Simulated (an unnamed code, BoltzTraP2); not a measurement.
## Strain and the band edges of Na3SeF (invented, antiperovskite type)

Aim: how do the band edges of Na3SeF (invented, antiperovskite type) move and split under small strains? The cell was relaxed beforehand at this level; its volume lies 33.3 % under that of the starting entry.

Program: the unnamed code. Level of theory: DFT LDA, scalar-relativistic, plane waves, PAW. Results are calculated unless marked as measured.

## (1) The structure

The structure is cubic, space group Pm-3m (No. 221). Conventional cell: a = 5.242 Å, b = 5.242 Å, c = 5.242 Å, α = 90.00°, β = 90.00°, γ = 90.00°. Nearest to F lie 12 Na at 3.71 Å. Se has 6 Na at 2.62 Å nearest. Nearest to Na lie 2 Se at 2.62 Å. Farther neighbours and most contacts between anions are not listed.

## (2) Tighter thresholds

The runs that follow take small differences, which need a base closer to rest than an ordinary relaxation gives.

The input, input.yaml:

```yaml
crystal:
  lattice:
    - [5.2419783621, 0.0, 0.0]
    - [0.0, 5.2419783621, 0.0]
    - [0.0, 0.0, 5.2419783621]
  atoms:
    - { symbol: F, position: [0.0, 0.0, 0.0] }
    - { symbol: Se, position: [0.5, 0.5, 0.5] }
    - { symbol: Na, position: [0.5, 0.5, 0.0] }
    - { symbol: Na, position: [0.5, 0.0, 0.5] }
    - { symbol: Na, position: [0.0, 0.5, 0.5] }
kpoints:
  mp_grid: { grid: [6, 6, 6] }
hamiltonian:
  xc: lda
scf:
  occupations: { method: fixed }
output:
  forces: true
  stress: true
  eigenvalues: true
  write_density: true
  write_potential: true
  elf: true
  volumetric_format: npy
relax:
  adjacent_minimum: "off"
  f_tol: 0.001
  max_steps: 60
  cell: { stress_tol: 0.01 }
```

The run is started by

```bash
dft run input.yaml --threads 4 --pin off --max-ram 9216MiB --backend cpu --events-out ev --progress --plain --runs-dir out
```

Numbers of over 12 decimals in the logs are rounded to 6 here.

Log:

```text
Engine: dft, aarch64-unknown-linux-gnu
Pseudopotentials: kind: paw
Pseudopotential: F, paw, valence charge 7, recommended cutoff 420 eV (normal), F.paw
Pseudopotential: Se, paw, valence charge 16, recommended cutoff 420 eV (normal), Se.paw
Pseudopotential: Na, paw, valence charge 9, recommended cutoff 420 eV (normal), Na.paw
Functional definition: SPW92
  exchange = slater_x
  correlation = pw_c
[...]
cell:  # Å, volume = 144.0408 Å³
    - [5.2419783621, 0.0, 0.0]
    - [0.0, 5.2419783621, 0.0]
    - [0.0, 0.0, 5.2419783621]
  atoms:
    - { symbol: F, position: [0.0, 0.0, 0.0] }
    - { symbol: Se, position: [0.5, 0.5, 0.5] }
    - { symbol: Na, position: [0.5, 0.5, 0.0] }
    - { symbol: Na, position: [0.5, 0.0, 0.5] }
    - { symbol: Na, position: [0.0, 0.5, 0.5] }
[key lines of the parts left out:]
SCF converged after 6 iterations
Free energy (F): -10579.821442 eV
Fermi energy:    -0.051898 eV
P = ⅓ Tr σ = 0.0031 GPa (0.031 kbar)
```

The job ended after 2.6 s (4 threads of Arm Neoverse V2, shared host; peak memory 0.45 GiB; 9.3 s of CPU time).

Little changed from the start: no atom moved by 0.005 Å and no cell edge by 0.1 %.

Numbers from this step:

```
free energy                         : -10579.8214 eV
pressure                            : 0.003061 GPa
energy per atom                     : -2115.9643 eV
volume per atom                     : 28.81 Å³
VBM k                               : 0, 0, 0
CBM k                               : 0, 0, 0
gap on the ground-state mesh        : 2.333 eV
direct gap on the ground-state mesh : 2.333 eV
```

## (3) Curvature at the band edges

Central differences along 13 directions give the curvature at each extremum. Two step lengths are used, which the caption names.

input.yaml, the sections that differ from step 2:

```yaml
scf:
  occupations: { method: gaussian, width: 0.01 }
  n_extra_bands: 11
output:
  eigenvalues: true
  eigenstates:
    kpoints:
      - [0.0, 0.0, 0.0]
      - [0.006674294, 0.0, 0.0]
      - [0.0, 0.006674294, 0.0]
      - [0.0, 0.0, 0.006674294]
      - [0.004719439, 0.004719439, 0.0]
      - [0.004719439, -0.004719439, 0.0]
      - [0.004719439, 0.0, 0.004719439]
      - [0.004719439, 0.0, -0.004719439]
      [... 98 more points cut here ...]
checkpoint:
  read: start.run
  write: ck
  compress: false
  write_wavefunctions: false
  write_every: 100000
# crystal, kpoints, hamiltonian: as in step 2
# relax: removed
```

Log:

```text
[...]
Crystal: 5 atoms, lattice volume = 144.041 Å³
Basis set: ecut = 420 eV, 2801 PW (Γ)
Bands: 36, of which v1, the nominal top of the filled ones, is band 25 counted from 1 (24 counted from 0)
Symmetry: 48 space group operations
[...]
k-points: 20 of 216
[...]
--- Band table (eV; the first three rows and the last of 20) ---
  k-point 0: bands = [... 21 lower, -0.5458, -0.0519, -0.0519, -0.0519, 2.2807, 5.7082, 5.7082, 8.4823, ... 7 higher]
  k-point 1: bands = [... 21 lower, -0.5113, -0.1958, -0.0809, -0.0809, 2.6230, 5.7331, 5.8619, 7.6854, ... 7 higher]
  k-point 2: bands = [... 21 lower, -0.4190, -0.3467, -0.1612, -0.1612, 3.3600, 5.3659, 6.3169, 7.0956, ... 7 higher]
  k-point 19: bands = [... 21 lower, -0.9016, -0.3468, -0.3468, -0.3468, 5.0155, 5.0155, 5.0155, 7.5410, ... 7 higher]
[key lines of the parts left out:]
SCF converged after 2 iterations
Free energy (F): -10579.821442 eV
Fermi energy:    1.114420 eV
```

Elapsed: 4.7 s, on 4 threads; peak memory 0.53 GiB; 18 s of CPU time.

Numbers from this step:

- gap: 2.333 eV
- least direct gap at the extrema: 2.333 eV

Principal masses from central differences at 0.008 and 0.03 1/Å; none where several bands meet, where no mass tensor could be fitted or where the gap at the point is too small for a parabola. Band extrema:

```
      band  point  k1  k2  k3  valleys in the zone  degeneracy  E - E_VBM (eV)  direct gap there (eV)  m1 (m_e)  m2 (m_e)  m3 (m_e)  DOS mass of one valley (m_e)  conductivity mass (m_e)  non-parabolicity (1/eV)
conduction      Γ   0   0   0                    1           1           2.333                  2.333     0.392     0.392     0.392                         0.392                    0.392                        -
   valence      Γ   0   0   0                    1           3               0                  2.333         -         -         -                             -                        -                        -
```

The refined gap is 2.333 eV, within a few meV of the value on the ground-state mesh. The valence top is threefold here, which spin–orbit coupling would split.

## (4) Strained cell: uniform, +0.5 %

Uniform scaling of the cell gives the volume potentials and the stiffness against it.

The cell differs from the one that the last finished run ended in (a 5.242 → 5.268 Å, b 5.242 → 5.268 Å, c 5.242 → 5.268 Å).

The input, input.yaml:

```yaml
crystal:
  lattice:
    - [5.2681882539, 0.0, 0.0]
    - [0.0, 5.2681882539, 0.0]
    - [0.0, 0.0, 5.2681882539]
  atoms:
    - { symbol: F, position: [0.0, 0.0, 0.0] }
    - { symbol: Se, position: [0.5, 0.5, 0.5] }
    - { symbol: Na, position: [0.5, 0.5, 0.0] }
    - { symbol: Na, position: [0.5, 0.0, 0.5] }
    - { symbol: Na, position: [0.0, 0.5, 0.5] }
kpoints:
  mp_grid: { grid: [4, 4, 4] }
hamiltonian:
  xc: lda
scf:
  occupations: { method: gaussian, width: 0.01 }
  n_extra_bands: 9
output:
  forces: true
  stress: true
  eigenvalues: true
  eigenstates: { kpoints: [[0.0, 0.0, 0.0], [0.0, 0.0, 0.0]] }
  write_potential: true
  volumetric_format: npy
```

Log:

```text
[...]
Crystal: 5 atoms, lattice volume = 146.212 Å³
Basis set: ecut = 420 eV, 2897 PW (Γ)
Bands: 34, of which v1, the nominal top of the filled ones, is band 25 counted from 1 (24 counted from 0)
Symmetry: 48 space group operations
[...]
k-points: 10 of 64
[...]
k-point 0: bands = [... 21 lower, -0.6051, -0.1151, -0.1151, -0.1151, 2.1913, 5.5961, 5.5961, 8.3492, ... 5 higher]
  k-point 1: bands = [... 21 lower, -0.5320, -0.3345, -0.1759, -0.1759, 2.8694, 5.5124, 5.9363, 7.2379, ... 5 higher]
  k-point 2: bands = [... 21 lower, -0.4006, -0.4006, -0.2956, -0.2956, 3.8368, 4.7233, 6.7812, 6.7812, ... 5 higher]
  k-point 9: bands = [... 21 lower, -0.9638, -0.3923, -0.3923, -0.3923, 4.9208, 4.9208, 4.9208, 7.4327, ... 5 higher]
[key lines of the parts left out:]
SCF converged after 8 iterations
Free energy (F): -10579.818861 eV
Fermi energy:    1.038116 eV
P = ⅓ Tr σ = -0.2726 GPa (-2.726 kbar)
```

Elapsed: 1 s, on 4 threads; peak memory 0.4 GiB.

A gap read on the k-mesh alone can miss the band edges.

From the run's Fermi level; bands 1 to 25 are filled. Levels at the listed points:

```
k1  k2  k3  band 23 (eV)  band 24 (eV)  band 25 (eV)  band 26 (eV)  band 27 (eV)  band 28 (eV)
 0   0   0        -1.153        -1.153        -1.153         1.153         4.558         4.558
 0   0   0        -1.153        -1.153        -1.153         1.153         4.558         4.558
```

The pressure is -0.27 GPa.

## (5) Strained cell: uniform, -0.5 %

The opposite sign, so that central differences cancel the even orders.

The cell differs from the one that the last finished run ended in (a 5.268 → 5.216 Å, b 5.268 → 5.216 Å, c 5.268 → 5.216 Å).

Changes to input.yaml since step 4:

```diff
@@ -2,5 +2,5 @@
   lattice:
-    - [5.2681882539, 0.0, 0.0]
-    - [0.0, 5.2681882539, 0.0]
-    - [0.0, 0.0, 5.2681882539]
+    - [5.2157684703, 0.0, 0.0]
+    - [0.0, 5.2157684703, 0.0]
+    - [0.0, 0.0, 5.2157684703]
   atoms:
```

Log:

```text
[...]
Crystal: 5 atoms, lattice volume = 141.891 Å³
Basis set: ecut = 420 eV, 2777 PW (Γ)
Bands: 34, of which v1, the nominal top of the filled ones, is band 25 counted from 1 (24 counted from 0)
Symmetry: 48 space group operations
[...]
k-points: 10 of 64
[...]
k-point 0: bands = [... 21 lower, -0.4846, 0.0142, 0.0142, 0.0142, 2.3724, 5.8225, 5.8225, 8.5896, ... 5 higher]
  k-point 1: bands = [... 21 lower, -0.4075, -0.2340, -0.0514, -0.0514, 3.0693, 5.7459, 6.1716, 7.4612, ... 5 higher]
  k-point 2: bands = [... 21 lower, -0.2482, -0.2482, -0.1990, -0.1990, 4.0690, 4.9371, 6.9963, 6.9963, ... 5 higher]
  k-point 9: bands = [... 21 lower, -0.8357, -0.3008, -0.3008, -0.3008, 5.1124, 5.1124, 5.1124, 7.6513, ... 5 higher]
[key lines of the parts left out:]
SCF converged after 8 iterations
Free energy (F): -10579.818758 eV
Fermi energy:    1.193326 eV
P = ⅓ Tr σ = 0.3020 GPa (3.020 kbar)
```

It took 1 s on 4 threads; peak memory 0.4 GiB; 3.2 s of CPU time.

From the run's Fermi level; bands 1 to 25 are filled. Levels at the listed points:

```
k1  k2  k3  band 23 (eV)  band 24 (eV)  band 25 (eV)  band 26 (eV)  band 27 (eV)  band 28 (eV)
 0   0   0        -1.179        -1.179        -1.179         1.179         4.629         4.629
 0   0   0        -1.179        -1.179        -1.179         1.179         4.629         4.629
```

The pressure is 0.30 GPa.

The run ends at a pressure of 0.30 GPa.

## (6) Strained cell: along z, +0.5 %

A stretch along z lowers the symmetry: it can split degenerate edges and shift valleys on the z axis against those on x and y.

The cell differs from the one that the last finished run ended in (a 5.216 → 5.242 Å, b 5.216 → 5.242 Å, c 5.216 → 5.268 Å).

Changes to input.yaml since step 5:

```diff
@@ -2,5 +2,5 @@
   lattice:
-    - [5.2157684703, 0.0, 0.0]
-    - [0.0, 5.2157684703, 0.0]
-    - [0.0, 0.0, 5.2157684703]
+    - [5.2419783621, 0.0, 0.0]
+    - [0.0, 5.2419783621, 0.0]
+    - [0.0, 0.0, 5.2681882539]
   atoms:
```

Log:

```text
[...]
Crystal: 5 atoms, lattice volume = 144.761 Å³
Basis set: ecut = 420 eV, 2833 PW (Γ)
Bands: 34, of which v1, the nominal top of the filled ones, is band 25 counted from 1 (24 counted from 0)
Symmetry: 16 space group operations
[...]
k-points: 18 of 64
[...]
k-point 0: bands = [... 21 lower, -0.5619, -0.0736, -0.0726, -0.0726, 2.2508, 5.6492, 5.6926, 8.4230, ... 5 higher]
  k-point 1: bands = [... 21 lower, -0.4881, -0.3010, -0.1354, -0.1354, 2.9322, 5.5721, 6.0332, 7.3214, ... 5 higher]
  k-point 2: bands = [... 21 lower, -0.3488, -0.3488, -0.2634, -0.2634, 3.9028, 4.7908, 6.8665, 6.8665, ... 5 higher]
  k-point 17: bands = [... 21 lower, -0.9156, -0.3627, -0.3627, -0.3616, 4.9679, 4.9918, 4.9918, 7.5046, ... 5 higher]
[key lines of the parts left out:]
SCF converged after 8 iterations
Free energy (F): -10579.820201 eV
Fermi energy:    1.089105 eV
P = ⅓ Tr σ = -0.0884 GPa (-0.884 kbar)
```

The job ended after 1.5 s (4 threads; peak memory 0.43 GiB).

From the run's Fermi level; bands 1 to 25 are filled. Levels at the listed points:

```
k1  k2  k3  band 23 (eV)  band 24 (eV)  band 25 (eV)  band 26 (eV)  band 27 (eV)  band 28 (eV)
 0   0   0        -1.163        -1.162        -1.162         1.162          4.56         4.604
 0   0   0        -1.163        -1.162        -1.162         1.162          4.56         4.604
```

At this level the gap is 2.32 eV on the k-mesh of the self-consistent run, which can miss the band edges.

## (7) Strained cell: along z, -0.5 %

The opposite sign, so that central differences cancel the even orders.

The cell differs from the one that the last finished run ended in (c 5.268 → 5.216 Å).

Changes to input.yaml since step 6:

```diff
@@ -4,3 +4,3 @@
     - [0.0, 5.2419783621, 0.0]
-    - [0.0, 0.0, 5.2681882539]
+    - [0.0, 0.0, 5.2157684703]
   atoms:
```

Log:

```text
[...]
Crystal: 5 atoms, lattice volume = 143.321 Å³
Basis set: ecut = 420 eV, 2801 PW (Γ)
Bands: 34, of which v1, the nominal top of the filled ones, is band 25 counted from 1 (24 counted from 0)
Symmetry: 16 space group operations
[...]
k-points: 18 of 64
[...]
k-point 0: bands = [... 21 lower, -0.5183, -0.0303, -0.0303, -0.0292, 2.3111, 5.7243, 5.7684, 8.5029, ... 5 higher]
  k-point 1: bands = [... 21 lower, -0.4520, -0.2689, -0.0946, -0.0946, 3.0045, 5.6845, 6.0729, 7.3760, ... 5 higher]
  k-point 2: bands = [... 21 lower, -0.3020, -0.3020, -0.2322, -0.2322, 4.0010, 4.8675, 6.9092, 6.9092, ... 5 higher]
  k-point 17: bands = [... 21 lower, -0.8760, -0.3325, -0.3312, -0.3312, 5.0397, 5.0397, 5.0637, 7.5775, ... 5 higher]
[key lines of the parts left out:]
SCF converged after 8 iterations
Free energy (F): -10579.820120 eV
Fermi energy:    1.140994 eV
P = ⅓ Tr σ = 0.1030 GPa (1.030 kbar)
```

Run time: 1.5 s. Hardware: 4 threads; peak memory 0.43 GiB.

From the run's Fermi level; bands 1 to 25 are filled. Levels at the listed points:

```
k1  k2  k3  band 23 (eV)  band 24 (eV)  band 25 (eV)  band 26 (eV)  band 27 (eV)  band 28 (eV)
 0   0   0        -1.171        -1.171         -1.17          1.17         4.583         4.627
 0   0   0        -1.171        -1.171         -1.17          1.17         4.583         4.627
```

The run ends at a pressure of 0.10 GPa.

## (8) Strained cell: shear along [111], +0.5 %

A shear along [111] gives the trigonal potential and C44.

The cell differs from the one that the last finished run ended in (c 5.216 → 5.242 Å, α 90.0 → 89.4°, β 90.0 → 89.4°, γ 90.0 → 89.4°).

Changes to input.yaml since step 7:

```diff
@@ -2,5 +2,5 @@
   lattice:
-    - [5.2419783621, 0.0, 0.0]
-    - [0.0, 5.2419783621, 0.0]
-    - [0.0, 0.0, 5.2157684703]
+    - [5.2419783621, 0.0262098918, 0.0262098918]
+    - [0.0262098918, 5.2419783621, 0.0262098918]
+    - [0.0262098918, 0.0262098918, 5.2419783621]
   atoms:
```

Log:

```text
[...]
Crystal: 5 atoms, lattice volume = 144.030 Å³
Basis set: ecut = 420 eV, 2825 PW (Γ)
Bands: 34, of which v1, the nominal top of the filled ones, is band 25 counted from 1 (24 counted from 0)
Symmetry: 12 space group operations
[...]
k-points: 13 of 64
[...]
k-point 0: bands = [... 21 lower, -0.5434, -0.0673, -0.0428, -0.0428, 2.2810, 5.7093, 5.7093, 8.4098, ... 5 higher]
  k-point 1: bands = [... 21 lower, -0.4689, -0.2848, -0.1203, -0.1086, 2.9684, 5.6281, 6.0538, 7.3313, ... 5 higher]
  k-point 2: bands = [... 21 lower, -0.3319, -0.3174, -0.2489, -0.2462, 3.9515, 4.8295, 6.8709, 6.8755, ... 5 higher]
  k-point 12: bands = [... 21 lower, -0.8858, -0.3470, -0.3467, -0.3467, 4.9563, 5.0466, 5.0466, 7.5419, ... 5 higher]
[key lines of the parts left out:]
SCF converged after 8 iterations
Free energy (F): -10579.820350 eV
Fermi energy:    1.119068 eV
P = ⅓ Tr σ = 0.0041 GPa (0.041 kbar)
```

Elapsed: 1.2 s, on 4 threads; peak memory 0.41 GiB.

From the run's Fermi level; bands 1 to 25 are filled. Levels at the listed points:

```
k1  k2  k3  band 23 (eV)  band 24 (eV)  band 25 (eV)  band 26 (eV)  band 27 (eV)  band 28 (eV)
 0   0   0        -1.186        -1.162        -1.162         1.162          4.59          4.59
 0   0   0        -1.186        -1.162        -1.162         1.162          4.59          4.59
```

The run ends at a pressure of 0.00 GPa.

(Part 1 of 2 ends here.)

[Launcher and loader lines and one remark on files are left out of these logs.]

[Logs are printed without paths, hosts, clocks, repeated set-up lines and the standing remarks that a program may print on its own settings, such as how far it seeks lower states.]

[Hosts, paths, dates, database ids (printed as entryN), source tags and the programs' standing remarks are cut or masked in the printed files.]
